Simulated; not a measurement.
**Band gap of PtS2/PtS2 (1T bilayer) from density functionals to GW**

What gap does each level of theory give for PtS2/PtS2 (1T bilayer), and in what time?

Program: an electronic-structure code. Level of theory: density functionals, hybrids and G0W0, plane waves, PAW. Results are calculated unless marked as measured.

## 1. Set-up

The cell holds 6 atoms: 2 Pt and 4 S. Its edges and angles: a = 3.548 Å, b = 3.548 Å, c = 38.400 Å, α = 90.0°, β = 90.0°, γ = 120.0°. Regions: layer 1 (PtS2), 3 atoms (1 Pt and 2 S); layer 2 (PtS2), 3 atoms (1 Pt and 2 S). Vacuum lies along c.

The structure was relaxed with PBE-D3(BJ). At the settings of the band run the largest force is still 0.10 eV/Å. The runs that relaxed it are not among those shown. Spin-orbit coupling is left out unless a step names it. The Coulomb interaction is cut off across the vacuum.

The logs state that the PAW files were generated under PBE.

## 2. PBE on the 6×6×1 mesh

Levels along a band path and on the mesh show where this functional puts the band edges.

This step: DFT, PBE, plane waves, PAW; PAW set soft_1.

Contents of input.yaml:

```yaml
crystal:
  lattice:
    - [3.5482051191, 0.0, 0.0]
    - [-1.7741025596, 3.072835771, 0.0]
    - [0.0, 0.0, 38.4]
  atoms:
    - { symbol: Pt, position: [0.0, 0.0, 0.4332705896] }
    - { symbol: S, position: [0.3333333333, 0.6666666667, 0.4651733962] }
    - { symbol: S, position: [0.6666666667, 0.3333333333, 0.4009256785] }
    - { symbol: Pt, position: [0.3333333333, 0.6666666667, 0.5667712409] }
    - { symbol: S, position: [0.0, 0.0, 0.5990743215] }
    - { symbol: S, position: [0.6666666667, 0.3333333333, 0.53471209] }
  periodic: [true, true, false]
kpoints:
  mp_grid: { grid: [6, 6, 1] }
  band_path:
    path:
      - [0, 0, 0]
      - [0.5, 0, 0]
      - [0.3333333333333, 0.3333333333333, 0]
      - [0, 0, 0]
    npoints: 10
hamiltonian:
  xc: pbe
  pseudopotentials: { kind: paw, paw: { folder: soft_1 } }
scf:
  occupations: { method: fermi_dirac, width: 0.02 }
  n_extra_bands: 6
output:
  eigenvalues: true
  forces: true
  stress: true
  write_density: true
  write_potential: true
  elf: true
  volumetric_format: npy
```

On the command line:

```bash
dft run input.yaml --threads 4 --pin off --max-ram 17510MiB --backend cpu --events-out ev --progress --plain --runs-dir out
```

Numbers of over 12 decimals in the logs are rounded to 6 here.

Output:

```text
scf.n_extra_bands = 6 over 30 filled bands (N_el = 60.0): the run solves 36 bands
Engine: dft, aarch64-unknown-linux-gnu
Pseudopotentials: kind: paw
Pseudopotential: Pt, paw, valence charge 18, recommended cutoff 420 eV (normal), soft_1/Pt.paw
Pseudopotential: S, paw, valence charge 6, recommended cutoff 420 eV (normal), soft_1/S.paw
Functional definition: PBE
  parameter kappa = 0.804
  parameter beta = 0.066725
  exchange = pbe_x(kappa = kappa, mu = beta*pi^2/3)
  correlation = pbe_c(beta = beta)
Crystal: 6 atoms, lattice volume = 418.677 Å³
Basis set: ecut = 420 eV, 8067 PW (Γ), exchange–correlation on 48×48×540 points (8 copies of the dense FFT grid, shifted against one another)
Bands: 36, of which v1, the nominal top of the filled ones, is band 30 counted from 1 (29 counted from 0)
Symmetry: 6 space group operations
Space group: P3m1 (ITA 156), of the structure as read, at distance tolerance 7.5e-5 Å
k-points: 7 of 36 (time reversal used)
Non-local potential: Pt, projectors of the file, l = 0: 3, l = 1: 2, l = 2: 2, l = 3: 1
Non-local potential: S, projectors of the file, l = 0: 2, l = 1: 2, l = 2: 1
PAW form: soft (Blöchl's): semilocal exchange-correlation on the pseudo side does not see the compensation charge
PAW one-centre angular grid: Pt, 590 points (default); XC on 64 Gauss nodes
PAW one-centre angular grid: S, 110 points (default); XC on 64 Gauss nodes
Initial density: superposition of atomic densities (neutral atoms: chi_scale 0, normalization atom)
Initial wavefunctions: pseudopotential atomic-orbital guess
Functional: x = pbe(κ = 0.804, μ = 0.219515), c = pbe(β = 0.066725)
SCF iter   1: F=—  HF=-28662.435063 eV  |F-HF|=—  |Δ(HF+E_count)|=         —  Δρ=5.23e-2  dr2=1.40e1  ethr=3.10e-3  ⟨swp⟩=18.0  Hψ=2083  notcnv=0
preconditioner: auto → Resta (q_TF=auto, 1.974 Å⁻¹)  ε∞=3.0  [insulator: Δε(μ)=1.590 eV  Ē_g=8.525 eV  σ=0.020 eV  W_gap=1.00  n_scr=24 (ndim 8)  ℏωp=12.0 eV  f_vac=0.709  D(μ)=0.00/eV (n_scr^D=0)  ε∞_Penn≈3.0  vacuum switching on, ρ_ref=5.3e-3 e/Å³]
SCF iter   2: F=—  HF=-28660.739343 eV  |F-HF|=—  |Δ(HF+E_count)|=    1.70e0  Δρ=2.66e-2  dr2=4.96e0  ethr=3.10e-3  ⟨swp⟩=4.7  Hψ=832  notcnv=0  defer=14
SCF iter   3: F=—  HF=-28659.806769 eV  |F-HF|=—  |Δ(HF+E_count)|=   9.33e-1  Δρ=1.08e-2  dr2=1.79e-1  ethr=3.10e-3  ⟨swp⟩=4.3  Hψ=635  notcnv=0  defer=13
SCF iter   4: F=—  HF=-28659.865491 eV  |F-HF|=—  |Δ(HF+E_count)|=   5.87e-2  Δρ=4.48e-3  dr2=8.30e-1  ethr=2.99e-4  ⟨swp⟩=4.7  Hψ=628  notcnv=0  defer=14
SCF iter   5: F=—  HF=-28659.800842 eV  |F-HF|=—  |Δ(HF+E_count)|=   6.46e-2  Δρ=1.27e-3  dr2=1.12e-2  ethr=2.99e-4  ⟨swp⟩=3.9  Hψ=414  notcnv=0  defer=14
SCF iter   6: F=—  HF=-28659.801836 eV  |F-HF|=—  |Δ(HF+E_count)|=   9.94e-4  Δρ=6.38e-4  dr2=1.09e-2  ethr=1.86e-5  ⟨swp⟩=3.4  Hψ=633  notcnv=0  defer=14
SCF iter   7: F=—  HF=-28659.800951 eV  |F-HF|=—  |Δ(HF+E_count)|=   8.85e-4  Δρ=2.62e-4  dr2=6.28e-4  ethr=1.82e-5  ⟨swp⟩=2.4  Hψ=306  notcnv=0  defer=14
SCF iter   8: F=—  HF=-28659.801070 eV  |F-HF|=—  |Δ(HF+E_count)|=   1.19e-4  Δρ=1.50e-4  dr2=1.71e-4  ethr=1.05e-6  ⟨swp⟩=3.7  Hψ=577  notcnv=0  defer=14
SCF iter   9: F=—  HF=-28659.801063 eV  |F-HF|=—  |Δ(HF+E_count)|=   7.26e-6  Δρ=4.88e-5  dr2=4.02e-5  ethr=2.86e-7  ⟨swp⟩=3.0  Hψ=441  notcnv=0  defer=14
SCF iter  10: F=—  HF=-28659.801080 eV  |F-HF|=—  |Δ(HF+E_count)|=   1.72e-5  Δρ=1.91e-5  dr2=1.49e-6  ethr=6.71e-8  ⟨swp⟩=2.7  Hψ=430  notcnv=0  defer=14
SCF iter  11: F=—  HF=-28659.801081 eV  |F-HF|=—  |Δ(HF+E_count)|=   1.40e-6  Δρ=5.38e-6  dr2=2.01e-7  ethr=2.49e-9  ⟨swp⟩=3.1  Hψ=538  notcnv=0  defer=14
SCF iter  12: F=-28659.801082 eV  HF=-28659.801082 eV  |F-HF|=4.79e-9  |Δ(HF+E_count)|=   1.35e-7  Δρ=1.23e-6  dr2=1.36e-8  ethr=1.67e-10  ⟨swp⟩=30.4  Hψ=3086  notcnv=0
SCF 1 converged in 12 iterations: F = -28659.801082 eV  dr2 = 1.36e-8
[...]
NSCF: frozen V_eff on 31 k-points
SCF converged after 12 iterations
Free energy (F): -28659.801082 eV
Harris-Foulkes:  -28659.801082 eV  (|F-HF|=4.79e-9)
Internal energy: -28659.801082 eV  (E = F + TS)
E sigma→0 (E₀):  -28659.801082 eV
Fermi energy:    -5.137727 eV
--- Per-component energies (eV) ---
  E_band       = -1617.599575
  E_kinetic    = 1611.632307
  E_local      = -199008.859013  (includes V_loc(G=0)·N_el)
  E_nonlocal   = 543.839301
  E_hartree    = 98390.366659
  E_xc         = -819.079689
  E_vxc        = -872.076672  (∫ρ·V_xc dr)
  E_paw        = -21400.841439  (= ΣΔE_a)
  E_vpaw       = -672.879430  (= ΣTr[D̂ρ^β])
  E_aug_tail   = 0.002225  (compensation charges beyond the density's cutoff)
  E_ewald      = 92023.138567
  E_smearing   = -0.000000  (= −TS)
  E_closure    = 0.000000  (closes the sum)
  Σ components = -28659.801082   (vs F -28659.801082, Δ=0.00e0)
--- Forces (eV/Å), atoms counted from 1 ---
  atom   1  Pt    -0.00000000     0.00000000    -0.10347644
  atom   2  S     -0.00000000     0.00000000    -0.04568542
  atom   3  S      0.00000000    -0.00000000    -0.09459968
  atom   4  Pt    -0.00000000     0.00000000     0.09653524
  atom   5  S      0.00000000    -0.00000000     0.09639039
  atom   6  S      0.00000000     0.00000000     0.05086429
  max |Σ_I F_I| component: 2.84e-5 eV/Å
--- 2D stress c σ (N/m, compression-positive) ---
        3.147574       0.000000       0.000000
        0.000000       3.147574       0.000000
        0.000000       0.000000       0.000000
  P = ½ c Tr σ = 3.1476 N/m
--- Band table (eV; the first three rows and the last of 7) ---
  k-point 0: bands = [... 26 lower, -6.7406, -6.5629, -6.5629, -6.1023, -3.2641, -3.2641, -3.0308, -3.0308, ... 2 higher]
  k-point 1: bands = [... 26 lower, -6.5917, -6.4866, -6.4268, -5.8025, -4.3265, -4.1124, -3.6299, -3.3362, ... 2 higher]
  k-point 2: bands = [... 26 lower, -7.3162, -7.1248, -6.9986, -6.5924, -4.4031, -3.7953, -3.7032, -3.3436, ... 2 higher]
  k-point 6: bands = [... 26 lower, -7.2651, -7.1302, -6.9684, -6.9553, -4.4823, -4.2774, -4.1624, -3.7953, ... 2 higher]
```

The job ended after 8.2 s (4 threads of Arm Neoverse V2, shared host; peak memory 0.79 GiB; 32 s of CPU time).

The column dr2 measures how far the density is from self-consistency, as an energy; F and HF (Harris–Foulkes) agree once it is small.

This step gave:

```
filled bands                    : 30
gap                             : 1.036 eV
valence top at                  : k = (0.067, 0.067, 0.000)
conduction bottom at            : k = (0.250, 0.000, 0.000)
least direct gap                : 1.395 eV
cell height                     : 38.4 Å
thickness between outer atoms   : 7.609 Å
ionisation potential (top face) : 5.693 eV
electron affinity (top face)    : 4.657 eV
```

Over mesh and path the gap is 1.036 eV, from k = (0.067, 0.067, 0.000) to k = (0.250, 0.000, 0.000). The least direct gap found is 1.395 eV, at k = (0.200, 0.000, 0.000). On the 6×6×1 mesh alone the same run gives 1.320 eV, so that mesh misses an edge of PBE: 1.320 − 1.036 = +0.284 eV.

## 3. PBE+SOC on the 6×6×1 mesh

This run has two-component orbitals with spin-orbit coupling.

This step: DFT, PBE with spin-orbit coupling, plane waves, PAW; PAW set soft_1.

Edit input.yaml of step 2 so:

```diff
@@ -17,13 +17,18 @@
     path:
-      - [0, 0, 0]
-      - [0.5, 0, 0]
-      - [0.3333333333333, 0.3333333333333, 0]
-      - [0, 0, 0]
-    npoints: 10
+      - [0.0, 0.0, 0.0]
+      - [0.5, 0.0, 0.0]
+      - [0.3333333333, 0.3333333333, 0.0]
+      - [0.0666666667, 0.0666666667, 0.0]
+      - [0.25, 0.0, 0.0]
+      - [0.2, 0.0, 0.0]
+    npoints: 1
 hamiltonian:
   xc: pbe
-  pseudopotentials: { kind: paw, paw: { folder: soft_1 } }
+  pseudopotentials: { kind: paw_fr, paw: { folder: soft_1 } }
 scf:
   occupations: { method: fermi_dirac, width: 0.02 }
-  n_extra_bands: 6
+  n_extra_bands: 12
+magnetization:
+  noncollinear: true
+  spin_orbit: true
 output:
@@ -32,5 +37 @@
   stress: true
-  write_density: true
-  write_potential: true
-  elf: true
-  volumetric_format: npy
```

Output:

```text
[...]
non-collinear run that drives no moment, with spin-orbit: no starting moment large enough to seed its density (crystal.atoms[].spin), no starting occupations that ask for one, no magnetisation constraint and no magnetic field, so the semilocal B_xc is pinned to zero
Crystal: 6 atoms, lattice volume = 418.677 Å³
Basis set: ecut = 420 eV, 8067 PW (Γ), exchange–correlation on 48×48×540 points (8 copies of the dense FFT grid, shifted against one another)
Bands: 72, of which v1, the nominal top of the filled ones, is band 60 counted from 1 (59 counted from 0)
Symmetry: 6 space group operations + 6 with time reversal
[...]
k-points: 7 of 36 (time reversal used)
Projection manifold: j_resolved (fully-relativistic pseudo-atomic orbitals)
[...]
atom   2  S     -0.00000000     0.00000000    -0.02770396
  atom   3  S      0.00000000    -0.00000000    -0.11504775
  atom   4  Pt     0.00000000    -0.00000000     0.10363713
  atom   5  S      0.00000000    -0.00000000     0.11708590
  atom   6  S     -0.00000000     0.00000000     0.03221389
  max |Σ_I F_I| component: 3.33e-5 eV/Å
--- 2D stress c σ (N/m, compression-positive) ---
        3.172224       0.000000       0.000000
        0.000000       3.172224       0.000000
        0.000000       0.000000       0.000000
  P = ½ c Tr σ = 3.1722 N/m
--- Band table (eV; the first three rows and the last of 7) ---
  k-point 0: bands = [... 56 lower, -6.4742, -6.4742, -6.0993, -6.0993, -3.3867, -3.3867, -3.1572, -3.1572, ... 8 higher]
  k-point 1: bands = [... 56 lower, -6.3590, -6.3260, -5.7928, -5.7922, -4.3333, -4.2999, -4.1259, -4.0955, ... 8 higher]
  k-point 2: bands = [... 56 lower, -6.8860, -6.8718, -6.5384, -6.5108, -4.3816, -4.3707, -3.8005, -3.7976, ... 8 higher]
  k-point 6: bands = [... 56 lower, -7.0294, -6.9261, -6.8719, -6.8652, -4.4947, -4.4102, -4.3093, -4.2074, ... 8 higher]
[key lines of the parts left out:]
SCF converged after 13 iterations
Magnetization: |M| = 0.0000 μB,  M = (+0.0000, +0.0000, +0.0000) μB
Free energy (F): -28729.201898 eV
Fermi energy:    -5.129599 eV
```

It took 37 s on 4 threads; peak memory 2.2 GiB; 2.4 min of CPU time.

Numbers from this step:

```yaml
gap: 1.053 eV
valence_top_at: k = (0.067, 0.067, 0.000)
conduction_bottom_at: k = (0.250, 0.000, 0.000)
least_direct_gap: 1.381 eV
cell_height: 38.4 Å
thickness_between_outer_atoms: 7.609 Å
ionisation_potential_top_face: 5.678 eV
electron_affinity_top_face: 4.624 eV
```

Over mesh and listed points the gap is 1.053 eV, from k = (0.067, 0.067, 0.000) to k = (0.250, 0.000, 0.000). The least direct gap found is 1.381 eV, at k = (0.200, 0.000, 0.000). On the 6×6×1 mesh alone the same run gives 1.298 eV, so that mesh misses an edge of PBE+SOC: 1.298 − 1.053 = +0.245 eV. PBE+SOC against PBE: 1.053 − 1.036 = +0.017 eV, with the same mesh, set of files (read in its fully relativistic form for the spin-orbit run) and cutoff, and both edges at the same k points. The spin-orbit run sees mesh and listed points alone, so its gap is an upper bound: the coupling can move an edge off these points, the more so as this crystal has no centre of inversion, and the change over the zone, its sign included where it is small, is not known.

## 4. HSE06 on the 6×6×1 mesh

HSE06 mixes in a quarter of exact exchange at short range.

This step: DFT, HSE06, plane waves, PAW; PAW set soft_1.

Edit input.yaml of step 3 so:

```diff
@@ -25,13 +25,8 @@
 hamiltonian:
-  xc: pbe
-  pseudopotentials: { kind: paw_fr, paw: { folder: soft_1 } }
+  xc: hse06
+  pseudopotentials: { kind: paw, paw: { folder: soft_1 } }
 scf:
-  occupations: { method: fermi_dirac, width: 0.02 }
-  n_extra_bands: 12
-magnetization:
-  noncollinear: true
-  spin_orbit: true
+  occupations: { method: fixed }
+  n_extra_bands: 6
 output:
   eigenvalues: true
-  forces: true
-  stress: true
```

Output:

```text
[...]
davidson cushion auto → on  (no smearing: the cushion is to keep the highest requested band from converging to the state above it; pin scf.eigensolver.cushion to override)
Crystal: 6 atoms, lattice volume = 418.677 Å³
Basis set: ecut = 420 eV, 8067 PW (Γ)
Bands: 36, of which v1, the nominal top of the filled ones, is band 30 counted from 1 (29 counted from 0)
Symmetry: 6 space group operations
[...]
k-points: 7 of 36 (time reversal used)
[...]
k-point 0: bands = [... 26 lower, -7.2924, -7.0971, -7.0971, -6.6106, -3.0237, -3.0237, -2.7613, -2.7613, ... 2 higher]
  k-point 1: bands = [... 26 lower, -7.3147, -7.1437, -7.1171, -6.3831, -4.1756, -3.9402, -3.3878, -3.0600, ... 2 higher]
  k-point 2: bands = [... 26 lower, -8.1440, -7.9209, -7.7441, -7.3266, -4.2216, -3.5729, -3.4519, -3.0455, ... 2 higher]
  k-point 6: bands = [... 26 lower, -8.2996, -8.1417, -7.9352, -7.9279, -4.2749, -4.0535, -3.9197, -3.5243, ... 2 higher]
  the weakly bound empty levels are not read free of the cell's end (exact_exchange)
[key lines of the parts left out:]
Free energy (F): -28666.177132 eV
Fermi energy:    -6.383064 eV
```

Wall time 2.5 min (4 threads); peak memory 6 GiB; 9.4 min of CPU time.

Numbers from this step:

| Quantity | Value |
| --- | --- |
| gap | 1.741 eV |
| valence top at | k = (0.067, 0.067, 0.000) |
| conduction bottom at | k = (0.250, 0.000, 0.000) |
| least direct gap | 2.141 eV |
| ionisation potential (top face) | 6.238 eV |
| electron affinity (top face) | 4.497 eV |
| exact-exchange fraction | 0.25 |

Over mesh and listed points the gap is 1.741 eV, from k = (0.067, 0.067, 0.000) to k = (0.250, 0.000, 0.000). The least direct gap found is 2.141 eV, at k = (0.200, 0.000, 0.000). On the 6×6×1 mesh alone the same run gives 2.108 eV, so that mesh misses an edge of HSE06: 2.108 − 1.741 = +0.367 eV. HSE06 against PBE: 1.741 − 1.036 = +0.705 eV, with the same mesh, files and cutoff, and both edges at the same k points.

(Continued in part 2 of 2.)

[Paths, hosts, dates, memory and timing lines, banners, echoed tables and standing remarks are left out of the program output.]

[Logs are printed without paths, hosts, clocks, repeated set-up lines and the standing remarks that a program may print on its own settings, such as how far it seeks lower states.]

[Runs of the session that timed out or met a known fault of the program may be left out.]

[Cells called generated may have been cut or substituted from an entry of the Crystallography Open Database or the Materials Project.]

[Hosts, paths, dates, database ids (printed as entryN), source tags and the programs' standing remarks are cut or masked in the printed files.]
